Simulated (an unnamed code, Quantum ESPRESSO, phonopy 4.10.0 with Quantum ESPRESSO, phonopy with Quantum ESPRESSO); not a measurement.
**SrLi (Pm-3m): zone-centre modes from displaced atoms**

Is this structure of SrLi (Pm-3m) stable at the zone centre?

Program: Quantum ESPRESSO 7.5. Level of theory: DFT PBE, scalar-relativistic, plane waves, JTH PAW pseudopotentials (first level). Results are calculated unless marked as measured.

The structure was built from a prototype and need not be the compound's stable phase.

### 1. Starting point

The structure is cubic, space group Pm-3m (No. 221). Conventional cell: a = 4.164 Å, b = 4.164 Å, c = 4.164 Å, α = 90.00°, β = 90.00°, γ = 90.00°. Li has 8 Sr at 3.61 Å nearest. Nearest to Sr lie 8 Li at 3.61 Å. Farther neighbours are not listed.

### 2. A probe with smearing

A cheap run with smearing and empty bands tells whether the crystal has a gap, which sets the smearing width and the k meshes later on.

This step: DFT PBE, scalar-relativistic, plane waves, PAW (unnamed code).

File input.yaml:

```yaml
crystal:
  lattice:
    - [4.16401609, 0.0, 0.0]
    - [0.0, 4.16401609, 0.0]
    - [0.0, 0.0, 4.16401609]
  atoms:
    - { symbol: Li, position: [0.0, 0.0, 0.0] }
    - { symbol: Sr, position: [0.5, 0.5, 0.5] }
kpoints:
  mp_grid: { grid: [4, 4, 4] }
hamiltonian:
  xc: pbe
scf:
  occupations: { method: gaussian, width: 0.1 }
output:
  forces: true
  stress: true
  eigenvalues: true
```

Run with:

```sh
$ dft run input.yaml --threads 2 --pin off --max-ram 5120MiB --backend cpu --events-out ev --progress --plain --runs-dir out
```

Numbers of over 12 decimals in the logs are rounded to 6 here.

Output:

```text
Engine: dft, aarch64-unknown-linux-gnu
Pseudopotentials: kind: paw
Pseudopotential: Li, paw, valence charge 3, recommended cutoff 420 eV (normal), Li.paw
Pseudopotential: Sr, paw, valence charge 10, recommended cutoff 420 eV (normal), Sr.paw
Functional definition: PBE
  parameter kappa = 0.804
  parameter beta = 0.066725
  exchange = pbe_x(kappa = kappa, mu = beta*pi^2/3)
  correlation = pbe_c(beta = beta)
Crystal: 2 atoms, lattice volume = 72.200 Å³
Basis set: ecut = 420 eV, 1365 PW (Γ), exchange–correlation on 60×60×60 points (8 copies of the dense FFT grid, shifted against one another)
Bands: 11, of which v1, the nominal top of the filled ones, is band 7 counted from 1 (6 counted from 0)
Symmetry: 48 space group operations
Space group: Pm-3m (ITA 221), of the structure as read, at distance tolerance 4.2e-5 Å
k-points: 10 of 64
Non-local potential: Li, projectors of the file, l = 0: 3, l = 1: 2, l = 2: 1
[...]
E_aug_tail   = 0.000008  (compensation charges beyond the density's cutoff)
  E_ewald      = -617.933263
  E_smearing   = -0.008448  (= −TS)
  E_closure    = 0.000000  (closes the sum)
  Σ components = -3748.963156   (vs F -3748.963156, Δ=0.00e0)
--- Forces (eV/Å), atoms counted from 1 ---
  atom   1  Li    -0.00000000     0.00000000     0.00000000
  atom   2  Sr    -0.00000000     0.00000000     0.00000000
  max |Σ_I F_I| component: 6.57e-31 eV/Å
--- Stress (GPa, compression-positive) ---
        0.334564       0.000000       0.000000
       -0.000000       0.334564       0.000000
        0.000000       0.000000       0.334564
  P = ⅓ Tr σ = 0.3346 GPa (3.346 kbar)
--- Band table (eV; the first three rows and the last of 10) ---
  k-point 0: bands = [... 3 lower, -14.1039, -14.1039, 0.5398, 5.1492, 5.1492, 8.2473, 8.2473, 8.2473]
  k-point 1: bands = [... 3 lower, -14.0977, -14.0977, 1.1249, 4.5252, 5.4292, 7.0767, 7.0767, 8.3267]
  k-point 2: bands = [... 3 lower, -14.0915, -14.0915, 2.2665, 3.1495, 5.7872, 6.5466, 6.5466, 8.8945]
  k-point 9: bands = [... 3 lower, -14.2086, -14.2086, 4.0194, 4.0194, 4.0194, 7.6824, 7.7472, 7.7472]
[key lines of the parts left out:]
SCF converged after 6 iterations
Free energy (F): -3748.963156 eV
Fermi energy:    4.245047 eV
```

Run time: 0.37 s. Hardware: 2 threads of Arm Neoverse V2, shared host; peak memory 0.27 GiB.

Worked out from the results:

```
pressure          : 0.3346 GPa
volume per atom   : 36.10 Å³
gap on the k-mesh : 0 eV
```

No gap opens on this mesh, so smearing is kept; the start stands at 0.33 GPa.

### 3. The level's own cell, Quantum ESPRESSO PBE

A level has its own equilibrium cell, which is sought here. Plane waves with JTH PAW potentials: the basis doesn't move with the atoms and converges with the cutoff.

This step: DFT PBE, scalar-relativistic, plane waves, JTH PAW pseudopotentials (Quantum ESPRESSO 7.5).

File relax.py:

```python
import os
import numpy as np
from ase.io import read, write
from ase.calculators.espresso import Espresso, EspressoProfile
from ase.constraints import FixSymmetry
from ase.optimize import BFGS
from ase.filters import FrechetCellFilter

def calculator(label):
    return Espresso(profile=EspressoProfile(command='mpirun -n 2 pw.x -nk 2', pseudo_dir=os.path.abspath('pseudo')), directory=label,
                    pseudopotentials={'Li': 'Li.upf', 'Sr': 'Sr.upf'}, kpts=(8, 8, 8),
                    input_data=dict(ecutwfc=50.0, ecutrho=250.0, occupations='smearing', smearing='fd', degauss=0.00735, conv_thr=1e-10,
                                    mixing_beta=0.7, electron_maxstep=200, tprnfor=True, tstress=True))

atoms = read('POSCAR')
atoms.set_constraint(FixSymmetry(atoms, symprec=1e-3))
atoms.calc = calculator('relax')
opt = BFGS(FrechetCellFilter(atoms), trajectory='relax.traj')
if not opt.run(fmax=0.002, steps=80):
    raise RuntimeError('relaxation not converged')
print('cell', atoms.cell.cellpar().round(4), 'volume per atom', round(atoms.get_volume() / len(atoms), 4))
```

File POSCAR:

```
Li Sr
 1.0000000000000000
     4.1640160899999996    0.0000000000000000    0.0000000000000000
     0.0000000000000000    4.1640160899999996    0.0000000000000000
     0.0000000000000000    0.0000000000000000    4.1640160899999996
 Li  Sr 
   1   1
Direct
  0.0000000000000000  0.0000000000000000  0.0000000000000000
  0.5000000000000000  0.5000000000000000  0.5000000000000000
```

Run with:

```sh
$ python relax.py
```

Output:

```text
[clock times left out]
Step          Energy          fmax
BFGS:    0    -3745.565010        0.148658
BFGS:    1    -3745.566039        0.138126
BFGS:    2    -3745.573391        0.005304
BFGS:    3    -3745.573450        0.000035
cell [ 4.2292  4.2292  4.2292 90.     90.     90.    ] volume per atom 37.8233
```

Step by step:

```tsv
step	energy less that of the first step (eV)	volume (Å³)
1	0.0000	72.20
2	-0.0010	72.43
3	-0.0084	75.52
4	-0.0084	75.65
```

```tsv
conventional cell, symmetrised	before	after	change
a (Å)	4.164	4.229	+1.6 %
b (Å)	4.164	4.229	+1.6 %
c (Å)	4.164	4.229	+1.6 %
volume (Å³/atom)	36.10	37.82	+4.8 %
```

The relaxed structure:

```xyz
2
Lattice="4.2292 0.0000 0.0000 0.0000 4.2292 0.0000 0.0000 0.0000 4.2292" Properties=species:S:1:pos:R:3 pbc="T T T"
Li    0.0000    0.0000    0.0000
Sr    2.1146    2.1146    2.1146
```

Worked out from the results:

```yaml
volume_per_atom: 37.82 Å³
```

The free energy falls by 4.2 meV an atom, and the optimiser's largest gradient, the cell's included, ends at 3.5e-5 eV/Å.

### 4. Displaced cells, Quantum ESPRESSO PBE (own cell)

At the zone centre all cells move alike, so single atoms of the unit cell are moved, by 0.03 Å along the few directions that symmetry leaves unlike.

File forces.py:

```python
import os
import numpy as np
from ase.io import read, write
from ase.calculators.espresso import Espresso, EspressoProfile
from glob import glob

def calculator(label):
    return Espresso(profile=EspressoProfile(command='mpirun -n 2 pw.x -nk 2', pseudo_dir=os.path.abspath('pseudo')), directory=label,
                    pseudopotentials={'Li': 'Li.upf', 'Sr': 'Sr.upf'}, kpts=(8, 8, 8),
                    input_data=dict(ecutwfc=50.0, ecutrho=250.0, occupations='smearing', smearing='fd', degauss=0.00735, conv_thr=1e-10,
                                    mixing_beta=0.7, electron_maxstep=200, tprnfor=True, tstress=False))

forces = []
for name in sorted(glob('POSCAR-*')):
    atoms = read(name, format='vasp')
    atoms.calc = calculator(name.replace('POSCAR', 'disp'))
    forces.append(atoms.get_forces())
    print(name, 'energy', round(atoms.get_potential_energy(), 6), 'eV  largest force', round(float(abs(forces[-1]).max()), 5), 'eV/A', flush=True)
np.save('forces.npy', np.array(forces))
```

File POSCAR:

```
Li Sr
 1.0000000000000000
     4.2292475000000005    0.0000000000000000    0.0000000000000000
     0.0000000000000000    4.2292475000000005    0.0000000000000000
     0.0000000000000000    0.0000000000000000    4.2292475000000005
 Li  Sr 
   1   1
Direct
  0.0000000000000000  0.0000000000000000  0.0000000000000000
  0.5000000000000000  0.5000000000000000  0.5000000000000000
```

File displace.py:

```python
import phonopy
from phonopy.interface.calculator import read_crystal_structure, write_supercells_with_displacements

cell, info = read_crystal_structure('POSCAR', interface_mode='vasp')
ph = phonopy.Phonopy(cell, supercell_matrix=[1, 1, 1], primitive_matrix='P')
ph.generate_displacements(distance=0.03)
write_supercells_with_displacements('vasp', ph.supercell, ph.supercells_with_displacements)
ph.save('phonopy_disp.yaml')
print(len(ph.supercells_with_displacements), 'displaced supercells of', len(ph.supercell), 'atoms')
```

Run with:

```sh
$ python displace.py
$ python forces.py
```

Output:

```text
POSCAR-001 energy -3745.572914 eV  largest force 0.03631 eV/A
POSCAR-002 energy -3745.572902 eV  largest force 0.0365 eV/A
```

The largest force component is 0.036 eV/Å.

### 5. Force constants by phonopy, Quantum ESPRESSO PBE (own cell)

Forces over shifts give the constants, symmetry fills in the rest, and the drift of the forces is removed so that the acoustic modes vanish at Γ.

File phonons.py:

```python
import numpy as np
import phonopy

ph = phonopy.load('phonopy_disp.yaml', produce_fc=False, is_nac=False)
f = np.load('forces.npy')
ph.forces = f - f.mean(axis=1, keepdims=True)
ph.produce_force_constants()
ph.symmetrize_force_constants()
ph.run_qpoints([[0, 0, 0]])
print('THz', np.round(ph.qpoints.frequencies[0], 3))
ph.set_irreps([0, 0, 0], degeneracy_tolerance=0.05)
ph.show_irreps()
```

Run with:

```sh
$ python phonons.py
```

Output:

```text
THz [0.    0.    0.    6.791 6.791 6.791]

-------------------------------
  Irreducible representations
-------------------------------
q-point: [0. 0. 0.]
Point group: m-3m
Point group at q-point: m-3m

Original rotation matrices:

     1         2         3         4         5         6
 --------  --------  --------  --------  --------  --------
  1  0  0  -1  0  0   0 -1  0   0  1  0  -1  0  0   1  0  0
  0  1  0   0 -1  0   1  0  0  -1  0  0   0 -1  0   0  1  0
  0  0  1   0  0 -1   0  0  1   0  0 -1   0  0  1   0  0 -1

     7         8         9        10        11        12
 --------  --------  --------  --------  --------  --------
  0  1  0   0 -1  0   1  0  0  -1  0  0   0 -1  0   0  1  0
 -1  0  0   1  0  0   0 -1  0   0  1  0  -1  0  0   1  0  0
  0  0  1   0  0 -1   0  0 -1   0  0  1   0  0 -1   0  0  1

    13        14        15        16        17        18
 --------  --------  --------  --------  --------  --------
 -1  0  0   1  0  0   0  1  0   0 -1  0   0  0  1   0  0 -1
  0  1  0   0 -1  0   1  0  0  -1  0  0   1  0  0  -1  0  0
  0  0 -1   0  0  1   0  0 -1   0  0  1   0  1  0   0 -1  0

    19        20        21        22        23        24
 --------  --------  --------  --------  --------  --------
  0  0  1   0  0 -1   0  0  1   0  0 -1   0  0  1   0  0 -1
  0 -1  0   0  1  0  -1  0  0   1  0  0   0  1  0   0 -1  0
  1  0  0  -1  0  0   0 -1  0   0  1  0  -1  0  0   1  0  0

    25        26        27        28        29        30
 --------  --------  --------  --------  --------  --------
  0  0 -1   0  0  1   0  0 -1   0  0  1   0  0 -1   0  0  1
  1  0  0  -1  0  0   0 -1  0   0  1  0  -1  0  0   1  0  0
  0 -1  0   0  1  0  -1  0  0   1  0  0   0  1  0   0 -1  0

    31        32        33        34        35        36
 --------  --------  --------  --------  --------  --------
  0  0 -1   0  0  1   0  1  0   0 -1  0   1  0  0  -1  0  0
[...]
37        38        39        40        41        42
 --------  --------  --------  --------  --------  --------
[...]
43        44        45        46        47        48
 --------  --------  --------  --------  --------  --------
[...]
Transformation matrix:

 1.000  0.000  0.000
 0.000  1.000  0.000
 0.000  0.000  1.000

Rotation matrices after transformation matrix:

     E         i        C4        S4       C4^2       sgh
 --------  --------  --------  --------  --------  --------
[...]
C4        S4       C4^2       sgh       C2        sgd
 --------  --------  --------  --------  --------  --------
[...]
C4^2       sgh       C2        sgd       C3        S6
 --------  --------  --------  --------  --------  --------
[...]
C2        sgd       C3        S6        C4        S4
 --------  --------  --------  --------  --------  --------
[...]
C3        S6        C2        sgd       C3        S6
 --------  --------  --------  --------  --------  --------
[...]
C4        S4        C3        S6        C4        S4
 --------  --------  --------  --------  --------  --------
[...]
0  1  0   0 -1  0   0  0  1   0  0 -1   0  0  1   0  0 -1
  1  0  0  -1  0  0   1  0  0  -1  0  0   0 -1  0   0  1  0

    C3        S6        C2        sgd       C3        S6
 --------  --------  --------  --------  --------  --------
  0 -1  0   0  1  0  -1  0  0   1  0  0   0 -1  0   0  1  0
  0  0  1   0  0 -1   0  0  1   0  0 -1   0  0 -1   0  0  1
 -1  0  0   1  0  0   0  1  0   0 -1  0   1  0  0  -1  0  0

    C2        sgd       C3        S6        C4        S4
 --------  --------  --------  --------  --------  --------
 -1  0  0   1  0  0   0  1  0   0 -1  0   1  0  0  -1  0  0
  0  0 -1   0  0  1   0  0 -1   0  0  1   0  0 -1   0  0  1
  0 -1  0   0  1  0  -1  0  0   1  0  0   0  1  0   0 -1  0

Character table:

  1 (  -0.000): T1u
    ( 3,   0.0) ( 3, 180.0) ( 1,   0.0) ( 1, 180.0) ( 1, 180.0) ( 1,   0.0)
    ( 1,   0.0) ( 1, 180.0) ( 1, 180.0) ( 1,   0.0) ( 1, 180.0) ( 1,   0.0)
    ( 1, 180.0) ( 1,   0.0) ( 1, 180.0) ( 1,   0.0) ( 0,   0.0) ( 0,   0.0)
    ( 1, 180.0) ( 1,   0.0) ( 0,   0.0) ( 0,   0.0) ( 1,   0.0) ( 1, 180.0)
    ( 0,   0.0) ( 0,   0.0) ( 1, 180.0) ( 1,   0.0) ( 0,   0.0) ( 0,   0.0)
    ( 1,   0.0) ( 1, 180.0) ( 0,   0.0) ( 0,   0.0) ( 1,   0.0) ( 1, 180.0)
    ( 0,   0.0) ( 0,   0.0) ( 1, 180.0) ( 1,   0.0) ( 0,   0.0) ( 0,   0.0)
    ( 1, 180.0) ( 1,   0.0) ( 0,   0.0) ( 0,   0.0) ( 1,   0.0) ( 1, 180.0)

  4 (   6.791): T1u
    ( 3,   0.0) ( 3, 180.0) ( 1,   0.0) ( 1, 180.0) ( 1, 180.0) ( 1,   0.0)
    ( 1,   0.0) ( 1, 180.0) ( 1, 180.0) ( 1,   0.0) ( 1, 180.0) ( 1,   0.0)
    ( 1, 180.0) ( 1,   0.0) ( 1, 180.0) ( 1,   0.0) ( 0,   0.0) ( 0,   0.0)
    ( 1, 180.0) ( 1,   0.0) ( 0,   0.0) ( 0,   0.0) ( 1,   0.0) ( 1, 180.0)
    ( 0,   0.0) ( 0,   0.0) ( 1, 180.0) ( 1,   0.0) ( 0,   0.0) ( 0,   0.0)
    ( 1,   0.0) ( 1, 180.0) ( 0,   0.0) ( 0,   0.0) ( 1,   0.0) ( 1, 180.0)
    ( 0,   0.0) ( 0,   0.0) ( 1, 180.0) ( 1,   0.0) ( 0,   0.0) ( 0,   0.0)
    ( 1, 180.0) ( 1,   0.0) ( 0,   0.0) ( 0,   0.0) ( 1,   0.0) ( 1, 180.0)
```

Numbers from this step:

```
highest optical zone-centre mode (no LO-TO term) : 226.5 cm⁻¹
lowest optical zone-centre mode                  : 226.5 cm⁻¹
```

No LO-TO term; unit eigenvectors of the mass-weighted matrix. The modes at Γ (shares of kinetic energy by element, %):

```tsv
mode	frequency (cm⁻¹)	symmetry	Li %	Sr %
1	0.0	T1u	7	93
2	0.0	T1u	7	93
3	0.0	T1u	7	93
4	226.5	T1u	93	7
5	226.5	T1u	93	7
6	226.5	T1u	93	7
```

Displacements in mode 6 (226.5 cm⁻¹), the largest set to 1:
```
Li1  1.00  0.00  0.00
Sr2 -0.08  0.00  0.00
```

The lowest optical mode at Γ lies at 227 cm⁻¹.

### 6. Outcome

| Quantity | Value |
| --- | --- |
| space group after relaxation | Pm-3m |
| highest optical zone-centre mode (no LO-TO term) (first level) | 226.5 cm⁻¹ |

With Quantum ESPRESSO PBE the optical modes of SrLi at the zone centre lie at 227 cm⁻¹, so it is stable at Γ. Run on this crystal but set aside and not shown: CP2K PBE DZVP-MOLOPT-SR-GTH (Gaussian sets with semicore s-block shells gave wrong forces in tests; it missed the first level by 1.0 % in the root mean square); SIESTA PBE DZP (a grid too coarse for forces; it missed the first level by 10 % in the root mean square). These are harmonic frequencies at zero temperature: anharmonic shifts and linewidths and thermal expansion are left out. In a metal the frequencies hang on the k mesh and the smearing, most of all near Kohn anomalies. The runs are without spin polarisation, although the cell has an odd electron count or an open d or f shell, so a magnetic state was not tested. The structure is a hypothetical one, built on a prototype.

[Host names and launcher messages were left out of these logs when they were recorded.]

[Logs are printed without paths, hosts, clocks, repeated set-up lines and the standing remarks that a program may print on its own settings, such as how far it seeks lower states.]

[Hosts, paths, dates, database ids (printed as entryN), source tags and the programs' standing remarks are cut or masked in the printed files.]
